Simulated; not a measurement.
# Ir(100) / 2 layers LiF / Pd(100): current against voltage, part 2 of 2

Aim: the current through Ir(100) / 2 layers LiF / Pd(100) against voltage, with the density solved under bias.

unnamed code; plane-wave DFT, PBE+D3(BJ), PAW files; relaxation of a short slab with its lowest layers held; PAW set soft_1 (the session's first sound run).

So far. Step 2 (Relaxing the junction's middle): The largest force component on a free atom ends at 0.011 eV/Å, under the tolerance of 0.03, after 9 steps.

## (3) Under bias

Bulk layers are now laid under and over the relaxed middle, so that the leads repeat exactly. The density is solved on a 7×7 mesh with one point along the slab's normal, since vacuum closes the cell; the transmission takes a finer 20×20 mesh, because tunnelling weighs small parts of the zone. The current is taken at 300 K, and the energy step of 0.036 eV resolves that Fermi function; the density is filled with the wider smearing of 0.1 eV, which the coarser mesh needs. The outer part of each lead acts as a reservoir. Both signs of the bias are run because the two electrodes differ.

This step: plane-wave DFT, PBE, PAW files; density and current solved under bias between two reservoirs (Landauer), middle relaxed in a short slab, bulk layers laid on; PAW set soft_1.

System of this step: Ir(100) / 2 layers LiF / Pd(100). The cell holds 29 atoms: 13 Ir, 2 F, 2 Li and 12 Pd. Its edges and angles: a = 2.715 Å, b = 2.715 Å, c = 66.380 Å, α = 90.0°, β = 90.0°, γ = 90.0°. It derives from LiF and Ir and Pd. Regions: left lead, 13 atoms (13 Ir); barrier, 4 atoms (2 F and 2 Li); right lead, 12 atoms (12 Pd). Vacuum lies along c.

File input.yaml:

```yaml
crystal:
  lattice:
    - [2.7148657757, 0.0, 0.0]
    - [0.0, 2.7148657757, 0.0]
    - [0.0, 0.0, 66.380183105]
  atoms:
    - { symbol: Ir, position: [0.0, 0.0, 0.1054531589] }
    - { symbol: Ir, position: [0.5, 0.5, 0.1343729346] }
    - { symbol: Ir, position: [0.0, 0.0, 0.1632927102] }
    - { symbol: Ir, position: [0.5, 0.5, 0.1922124858] }
    - { symbol: Ir, position: [0.0, 0.0, 0.2211322614] }
    - { symbol: Ir, position: [0.5, 0.5, 0.250052037] }
    - { symbol: Ir, position: [0.0, 0.0, 0.2789718126] }
    - { symbol: Ir, position: [0.5, 0.5, 0.3078915882] }
    - { symbol: Ir, position: [0.0, 0.0, 0.3368113638] }
    - { symbol: Ir, position: [0.5, 0.5, 0.3657311394] }
    - { symbol: Ir, position: [0.0, 0.0, 0.394650915] }
    - { symbol: Ir, position: [0.5, 0.5, 0.4238545936] }
    - { symbol: Ir, position: [0.0, 0.0, 0.4516314148] }
    - { symbol: F, position: [0.0, 0.0, 0.4943791508] }
    - { symbol: Li, position: [0.5, 0.5, 0.4922141583] }
    - { symbol: F, position: [0.5, 0.5, 0.525661419] }
    - { symbol: Li, position: [0.0, 0.0, 0.5244831916] }
    - { symbol: Pd, position: [0.5, 0.5, 0.5638664519] }
    - { symbol: Pd, position: [0.0, 0.0, 0.5938099864] }
    - { symbol: Pd, position: [0.5, 0.5, 0.6238836719] }
    - { symbol: Pd, position: [0.0, 0.0, 0.6539573574] }
    - { symbol: Pd, position: [0.5, 0.5, 0.6840310428] }
    - { symbol: Pd, position: [0.0, 0.0, 0.7141047283] }
    - { symbol: Pd, position: [0.5, 0.5, 0.7441784137] }
    - { symbol: Pd, position: [0.0, 0.0, 0.7742520992] }
    - { symbol: Pd, position: [0.5, 0.5, 0.8043257847] }
    - { symbol: Pd, position: [0.0, 0.0, 0.8343994701] }
    - { symbol: Pd, position: [0.5, 0.5, 0.8644731556] }
    - { symbol: Pd, position: [0.0, 0.0, 0.8945468411] }
kpoints:
  mp_grid: { grid: [7, 7, 1] }
hamiltonian:
  xc: pbe
  pseudopotentials: { kind: paw, paw: { folder: soft_1 } }
scf:
  occupations: { method: fermi_dirac, width: 0.1 }
  max_iter: 80
output:
  current_voltage:
    leads: [[4, 6], [23, 25]]
    bias: [0.5, -0.5, 1.0, -1.0]
    kmesh: [20, 20]
    de: 0.036
    electrode_ends: [12, 17]
  write_potential: true
  write_density: true
  volumetric_format: npy
  elf: true
```

Launch:

```sh
> dft run input.yaml --threads 4 --pin off --max-ram 15360MiB --backend cpu --events-out ev --progress --plain --runs-dir out
```

Numbers of over 12 decimals in the logs are rounded to 6 here.

The log of the run:

```text
[...]
Crystal: 29 atoms, lattice volume = 489.255 Å³
Basis set: ecut = 420 eV, 9761 PW (Γ)
Bands: 275, of which v1, the nominal top of the filled ones, is band 229 counted from 1 (228 counted from 0)
Symmetry: 8 space group operations
[...]
k-points: 10 of 49
[...]
SCF iter   1: F=—  HF=-240963.816557 eV  |F-HF|=—  |Δ(HF+E_count)|=         —  Δρ=2.91e-1  dr2=7.55e4  ethr=3.10e-3  ⟨swp⟩=6.9  Hψ=10871  notcnv=0  defer=33
[...]
SCF iter  18: F=-240882.529786 eV  HF=-240882.529786 eV  |F-HF|=2.74e-8  |Δ(HF+E_count)|=   1.15e-8  Δρ=1.60e-6  dr2=2.97e-8  ethr=2.19e-11  ⟨swp⟩=13.5  Hψ=10133  notcnv=0
SCF 1 converged in 18 iterations: F = -240882.529786 eV  dr2 = 2.97e-8
[...]
bias +0 V, iteration  1: dr2 9.00e-1 eV, mean Fermi level 16.0784 eV
bias +0 V, iteration  2: dr2 3.34e-2 eV, mean Fermi level 16.0799 eV
bias +0 V, iteration  3: dr2 5.87e-3 eV, mean Fermi level 16.0800 eV
bias +0 V, iteration  4: dr2 1.32e-3 eV, mean Fermi level 16.0796 eV
bias +0 V, iteration  5: dr2 1.91e-4 eV, mean Fermi level 16.0799 eV
bias +0 V, iteration  6: dr2 5.41e-5 eV, mean Fermi level 16.0800 eV
bias +0 V, iteration  7: dr2 1.73e-5 eV, mean Fermi level 16.0800 eV
bias +0 V, iteration  8: dr2 3.04e-6 eV, mean Fermi level 16.0800 eV
bias +0 V, iteration  9: dr2 5.21e-7 eV, mean Fermi level 16.0800 eV
bias +0 V, iteration 10: dr2 1.43e-7 eV, mean Fermi level 16.0800 eV
bias +0 V, iteration 11: dr2 9.25e-9 eV, mean Fermi level 16.0800 eV
bias +0.5 V, iteration  1: dr2 1.69e3 eV, mean Fermi level 16.1740 eV
bias +0.5 V, iteration  2: dr2 8.29e1 eV, mean Fermi level 16.1101 eV
bias +0.5 V, iteration  3: dr2 4.10e0 eV, mean Fermi level 16.0785 eV
bias +0.5 V, iteration  4: dr2 1.01e-1 eV, mean Fermi level 16.0762 eV
bias +0.5 V, iteration  5: dr2 7.76e-4 eV, mean Fermi level 16.0745 eV
bias +0.5 V, iteration  6: dr2 7.34e-4 eV, mean Fermi level 16.0743 eV
bias +0.5 V, iteration  7: dr2 1.29e-4 eV, mean Fermi level 16.0746 eV
bias +0.5 V, iteration  8: dr2 3.09e-5 eV, mean Fermi level 16.0745 eV
bias +0.5 V, iteration  9: dr2 8.47e-6 eV, mean Fermi level 16.0745 eV
bias +0.5 V, iteration 10: dr2 3.18e-7 eV, mean Fermi level 16.0745 eV
bias +0.5 V, iteration 11: dr2 8.26e-8 eV, mean Fermi level 16.0745 eV
bias -0.5 V, iteration  1: dr2 6.69e-2 eV, mean Fermi level 16.0860 eV
bias -0.5 V, iteration  2: dr2 1.22e-2 eV, mean Fermi level 16.0844 eV
bias -0.5 V, iteration  3: dr2 1.12e-3 eV, mean Fermi level 16.0852 eV
bias -0.5 V, iteration  4: dr2 2.53e-4 eV, mean Fermi level 16.0854 eV
bias -0.5 V, iteration  5: dr2 7.31e-6 eV, mean Fermi level 16.0856 eV
bias -0.5 V, iteration  6: dr2 1.13e-6 eV, mean Fermi level 16.0856 eV
bias -0.5 V, iteration  7: dr2 1.23e-7 eV, mean Fermi level 16.0855 eV
bias -0.5 V, iteration  8: dr2 2.41e-7 eV, mean Fermi level 16.0855 eV
bias -0.5 V, iteration  9: dr2 1.07e-7 eV, mean Fermi level 16.0855 eV
bias -0.5 V, iteration 10: dr2 7.66e-8 eV, mean Fermi level 16.0855 eV
bias +1 V, iteration  1: dr2 3.53e-2 eV, mean Fermi level 16.0678 eV
bias +1 V, iteration  2: dr2 4.44e-1 eV, mean Fermi level 16.0727 eV
bias +1 V, iteration  3: dr2 3.01e-2 eV, mean Fermi level 16.0697 eV
bias +1 V, iteration  4: dr2 1.08e-2 eV, mean Fermi level 16.0694 eV
bias +1 V, iteration  5: dr2 1.25e-3 eV, mean Fermi level 16.0692 eV
bias +1 V, iteration  6: dr2 1.97e-4 eV, mean Fermi level 16.0691 eV
bias +1 V, iteration  7: dr2 2.51e-4 eV, mean Fermi level 16.0693 eV
bias +1 V, iteration  8: dr2 7.16e-4 eV, mean Fermi level 16.0695 eV
[...]
bias +1 V, iteration 12: dr2 5.42e-8 eV, mean Fermi level 16.0694 eV
bias -1 V, iteration  1: dr2 2.31e-1 eV, mean Fermi level 16.0918 eV
bias -1 V, iteration  2: dr2 5.59e-3 eV, mean Fermi level 16.0894 eV
bias -1 V, iteration  3: dr2 3.82e-3 eV, mean Fermi level 16.0901 eV
bias -1 V, iteration  4: dr2 9.41e-4 eV, mean Fermi level 16.0903 eV
bias -1 V, iteration  5: dr2 2.43e-4 eV, mean Fermi level 16.0904 eV
bias -1 V, iteration  6: dr2 5.55e-5 eV, mean Fermi level 16.0904 eV
bias -1 V, iteration  7: dr2 4.15e-5 eV, mean Fermi level 16.0904 eV
bias -1 V, iteration  8: dr2 2.44e-5 eV, mean Fermi level 16.0904 eV
bias -1 V, iteration  9: dr2 1.26e-5 eV, mean Fermi level 16.0904 eV
bias -1 V, iteration 10: dr2 4.67e-6 eV, mean Fermi level 16.0903 eV
bias -1 V, iteration 11: dr2 9.75e-8 eV, mean Fermi level 16.0903 eV
transmission: 304 of 3036 steps passed
transmission: 611 of 3036 steps passed
[...]
transmission: 3168 of 3168 steps passed
[...]
SCF converged after 18 iterations
Free energy (F): -240882.529786 eV
[...]
Internal energy: -240881.403207 eV  (E = F + TS)
E sigma→0 (E₀):  -240881.966497 eV
Entropy (-TS):   -1.126579 eV (-38.848 meV/atom)
Fermi energy:    16.074669 eV
[...]
--- Band table (eV; the first three rows and the last of 10) ---
  k-point 0: bands = [... 225 lower, 15.7032, 15.7241, 15.7272, 15.7527, 15.8660, 15.9175, 15.9505, 15.9505, ... 42 higher]
  k-point 1: bands = [... 225 lower, 15.3522, 15.4678, 15.5077, 15.6263, 15.6429, 15.6725, 15.7234, 15.7465, ... 42 higher]
  k-point 2: bands = [... 225 lower, 15.5223, 15.5841, 15.6286, 15.6446, 15.6957, 15.7238, 15.8473, 15.8920, ... 42 higher]
  k-point 9: bands = [... 225 lower, 17.0650, 17.0731, 17.0746, 17.0854, 17.0987, 17.1294, 17.2132, 17.2792, ... 42 higher]
--- Current–voltage curve ---
  leads      : [4, 6] from 7.00 to 26.20 and [23, 25] from 37.43 to 59.38 Å, reservoirs outside 19.22 and 45.41
  electrodes : end at 29.98 and 37.43 Å
  density    : 312 bands, filled at a thermal energy of 1.000e-1 eV; current at 300 K
  bias (V)   current (A)   every other point   every other energy   edges, levels   drop (V)   electrons moved   misfit (meV)   iterations
        +0      0.0000e0            0.0000e0             0.0000e0        0.0000e0     +0.000            0.00e0           65.6   11
      +0.5     1.3908e-7           1.4327e-7            1.3920e-7       2.6277e-9     +0.499           4.19e-3           66.9   11
      -0.5    -1.2057e-7          -1.2522e-7           -1.2049e-7       6.7117e-8     -0.497          -4.13e-3           66.6   10
        +1     3.1719e-7           3.3527e-7            3.1810e-7       3.2366e-9     +0.998           8.43e-3           67.7   12
        -1    -2.6454e-7          -2.4197e-7           -2.6537e-7       2.8252e-8     -0.994          -8.18e-3           67.5   11
  At 0 V the conductance is 2.1153e-7 S, 2.8699e12 S/m².
```

Elapsed: 42 min, on 4 threads of Arm Neoverse V1, shared host; peak memory 4.1 GiB.

This run has no spin polarisation although its electron count is odd.

Numbers from this step:

- free energy: -240882.5298 eV
- energy at zero smearing: -240881.9665 eV
- Fermi energy: 16.07 eV
- conductance at 0 V: 2.87e12 S/m²
- conductance at 0 V per cell: 0.002730 G₀
- current at 0.5 V: 1.39e-7 A
- voltage drop at 0.5 V: 0.4994 V
- current at -0.5 V: -1.21e-7 A
- voltage drop at -0.5 V: -0.4969 V
- current at 1 V: 3.17e-7 A
- voltage drop at 1 V: 0.9983 V
- current at -1 V: -2.65e-7 A
- voltage drop at -1 V: -0.9935 V
- cell area: 7.370 Å²
- I/V at the lowest positive bias, per cell: 0.003590 G₀

Cell area 7.370 Å². Table of current through one cell, I by bias:

```csv
bias (V),"current through one cell, I (nA)"
-1.000,-265
-0.500,-121
0.000,0
0.500,139
1.000,317
```

Curves for up to five of the biases; the window between the two Fermi levels is ±V/2. Table of transmission per spin, zone mean by energy, zero at the mean Fermi level; read off at these points:

```csv
energy (eV),0 V,0.5 V,-0.5 V,1 V,-1 V
-0.792,-,-,-,0.00644,0.00703
-0.684,-,-,-,0.00951,0.00508
-0.576,-,-,-,0.00794,0.00433
-0.468,-,0.00653,0.00520,0.00592,0.00448
-0.324,-,0.00619,0.00314,0.00546,0.00588
-0.252,0.00467,0.00544,0.00306,0.00507,0.00423
-0.216,0.00449,0.00454,0.00303,0.00475,0.00364
-0.108,0.00342,0.00392,0.00411,0.00417,0.00310
0.000,0.00267,0.00367,0.00495,0.00397,0.00438
0.108,0.00266,0.00284,0.00260,0.00348,0.00302
0.180,0.00322,0.00246,0.00259,0.00359,0.00288
0.216,0.00285,0.00244,0.00240,0.00343,0.00251
0.324,-,0.00227,0.00256,0.00274,0.00205
0.468,-,0.00245,0.00219,0.00213,0.00185
0.576,-,-,-,0.00194,0.00172
0.684,-,-,-,0.00247,0.00167
0.792,-,-,-,0.00272,0.00151
```

Open channels of the leads at 0 V, zone mean against energy, zero at the Fermi level:

```csv
energy (eV),channels left,channels right
-0.288,1.91,2.29
-0.252,1.93,2.29
-0.216,1.93,2.33
-0.180,1.9,2.26
-0.144,1.83,2.22
-0.108,1.82,2.04
-0.072,1.82,1.87
-0.036,1.82,1.62
0.000,1.84,1.44
0.036,1.86,1.27
0.072,1.92,1.01
0.108,1.96,0.953
0.144,1.92,0.848
0.180,1.96,0.748
0.216,2.04,0.677
0.252,2.16,0.642
0.288,2.19,0.642
```

Hartree potential energy less that at 0 V, planar mean against z:

```csv
z (Å),0.5 V (eV),-0.5 V (eV),1 V (eV),-1 V (eV)
2.5,0.113,-0.117,0.227,-0.226
5.0,0.222,-0.226,0.445,-0.445
7.5,0.244,-0.244,0.489,-0.489
10.0,0.244,-0.244,0.489,-0.490
12.5,0.244,-0.244,0.489,-0.489
15.0,0.244,-0.243,0.488,-0.487
17.5,0.243,-0.242,0.487,-0.484
20.0,0.244,-0.242,0.488,-0.485
22.5,0.244,-0.244,0.488,-0.488
25.0,0.244,-0.244,0.488,-0.488
27.5,0.244,-0.244,0.488,-0.489
30.0,0.244,-0.245,0.489,-0.490
32.5,0.116,-0.119,0.231,-0.240
35.0,-0.119,0.117,-0.239,0.232
37.5,-0.257,0.257,-0.513,0.512
40.0,-0.256,0.256,-0.511,0.511
42.5,-0.255,0.256,-0.510,0.510
45.0,-0.255,0.255,-0.510,0.510
47.5,-0.256,0.254,-0.512,0.508
50.0,-0.255,0.255,-0.509,0.510
52.5,-0.255,0.255,-0.510,0.510
55.0,-0.255,0.256,-0.510,0.510
57.5,-0.256,0.255,-0.510,0.510
60.0,-0.256,0.256,-0.512,0.512
62.5,-0.179,0.181,-0.358,0.362
65.0,-0.0640,0.0645,-0.129,0.132
```

Valence density in the ca plane at fractional y = 0.000, with atoms of Ir and F and Li and Pd within 0.2 Å of it. It is the smooth field of the valence electrons, not physical close to the nuclei.

Ten even steps from '0' (0 e/Å³) to '9' (15 e/Å³), each cell a mean:
```
00013542000025300022000000000148620000001486
00001220000001000000000000000013200000000132
00000000000000000000000000000000000000000000
00000000000000000000000000000000000000000000
00000000000000000000000000000000000000000000
00000110000000000000000000000001100000000111
00002431000013200011000000000036410000000364
00014652000047400034000000000159820000001698
```
Columns run along c (16.0 Å, from fractional 0.42 to 0.67 of the cell), rows up along a (2.7 Å). Atoms in or near the plane, at fractional coordinates: Ir at (0.45, 0.00), F at (0.49, 0.00), Li at (0.52, 0.00), Pd at (0.59, 0.00), Pd at (0.65, 0.00).

ELF in the ca plane at fractional y = 0.000, with atoms of Ir and F and Li and Pd within 0.2 Å of it. It is the smooth field of the valence electrons, not physical close to the nuclei.

Values in units of 1e-1, 5 rows by 16 columns, each cell a mean:
```
2.8 2.2 4.6 5.1 2.4 2.5 5.1 4.8 2.2 7.4 5.3 3.8 1.0 1.3 1.7 3.2
3.0 3.1 3.0 3.2 3.0 2.9 3.3 3.4 1.3 4.5 2.2 0.2 0.3 1.5 2.0 2.2
3.2 3.3 3.0 3.1 3.2 3.1 2.9 3.7 1.2 1.2 0.5 0.3 0.3 1.6 2.0 2.1
2.8 2.8 3.5 3.9 2.8 2.8 4.0 3.8 1.5 6.5 3.6 0.5 0.3 1.5 1.9 2.6
2.8 2.0 4.9 5.2 2.3 2.4 5.2 5.1 2.4 7.0 5.6 5.9 1.8 1.3 1.7 3.4
```
Columns run along c (16.0 Å, from fractional 0.35 to 0.59 of the cell), rows up along a (2.7 Å). Atoms in or near the plane, at fractional coordinates: Ir at (0.39, 0.00), Ir at (0.45, 0.00), F at (0.49, 0.00), Li at (0.52, 0.00).

Electrostatic potential energy in the ca plane at fractional y = 0.000, with atoms of Ir and F and Li and Pd within 0.2 Å of it. With pseudopotentials it is smooth inside the atoms' cores, unlike the true potential.

Values in eV, 5 rows by 16 columns, each cell a mean:
```
 10 -46 -13  17   0 -48   1  12 -13  12  -5  17  19  17 -27 -19
 15  -4   9  15  13  -5  15  19  17  18  15  19  18  18   6   9
 15  12  15  14  15  12  18  19  19  19  18  19  17  17  15  16
 13 -20   2  16   9 -22  11  18  10  17  10  18  19  18  -5  -1
  8 -51 -18  18  -4 -54  -2   9 -22  10 -12  17  20  17 -34 -25
```
Columns run along c (16.0 Å, from fractional 0.37 to 0.61 of the cell; values clipped at the 3rd and 97th percentile), rows up along a (2.7 Å). Atoms in or near the plane, at fractional coordinates: Ir at (0.39, 0.00), Ir at (0.45, 0.00), F at (0.49, 0.00), Li at (0.52, 0.00), Pd at (0.59, 0.00).

The biased cycles converged, and the potential of a lead differs from one period to the next by at most 68 meV, more than the few hundredths of an eV wanted.

By hand: at 1 V the transmission averages 0.00404 per spin between −V/2 and V/2, so I ≈ G0 T V = 7.748×10⁻⁵ S × 0.00404 × 1 V = 3.1e-7 A, against 3.2e-7 A from the program's sum.

## (4) Differences of the sweep

This step: plane-wave DFT, PBE, PAW files; density and current solved under bias between two reservoirs (Landauer), differences of the sweep; PAW set soft_1.

The dI/dV by differences by bias:

```csv
bias (V),dI/dV by differences (G0 a cell)
-0.750,0.00372
-0.250,0.00311
0.250,0.00359
0.750,0.00460
```

Rectification, by row:

```csv
|V| (V),I(+V) / |I(-V)|
0.5,1.153
1,1.199
```

## (5) Results

```
conductance at 0 V        : 2.9e12 S/m²
current density at -1 V   : -3.59e12 A/m²
current density at -0.5 V : -1.64e12 A/m²
current density at 0.5 V  : 1.89e12 A/m²
current density at 1 V    : 4.30e12 A/m²
voltage drop at 1 V       : 0.998 V
```

**Reading.** The junction passes 4.3e12 A/m² at 1 V and has a conductance of 2.9e12 S/m² at 0 V. With 0.0027 G0 per surface cell the junction is in the tunnelling regime. 99.8 % of the bias falls between the cuts in the two leads at 1 V, the rest at the reservoirs. From 0.5 to 1 V in size, I/V changes by a factor of 1.1 on the positive branch (near linear) and 1.1 on the negative one (near linear). The conductance at 0 V is 0.76 times I/V at 0.5 V: the 0 V transmission averaged over ±0.25 eV is 0.0031; the step from there to 0.0036 is the change of the transmission under bias. At ±1 V the current is 1.2 times larger when the lower lead has the higher Fermi level, and the half mesh gives the same sense (1.4). The leads' potential fails to repeat by up to 68 meV, more than the few hundredths of an eV wanted. The program's estimate of what unresolved edges and levels may hide is 0.56 times the current at worst; it passes a fifth at -0.5 V, so those currents, and ratios taken from them, are uncertain by as much. On every other k-point the current differs by up to 8.5 % (at -1 V), a sign, though no proof, that the mesh serves. A semilocal functional makes the barrier's gap too small, which is expected to leave the current too high. Spin-orbit coupling is left out, which matters for Ir. The LiF is strained by -4.6 % in plane. Pd(100) is compressed by 1.3 % in plane to fit Ir(100), at its own atomic volume.

[Logs are printed without paths, hosts, clocks, repeated set-up lines and the standing remarks that a program may print on its own settings, such as how far it seeks lower states.]

[Hosts, paths, dates, database ids (printed as entryN), source tags and the programs' standing remarks are cut or masked in the printed files.]
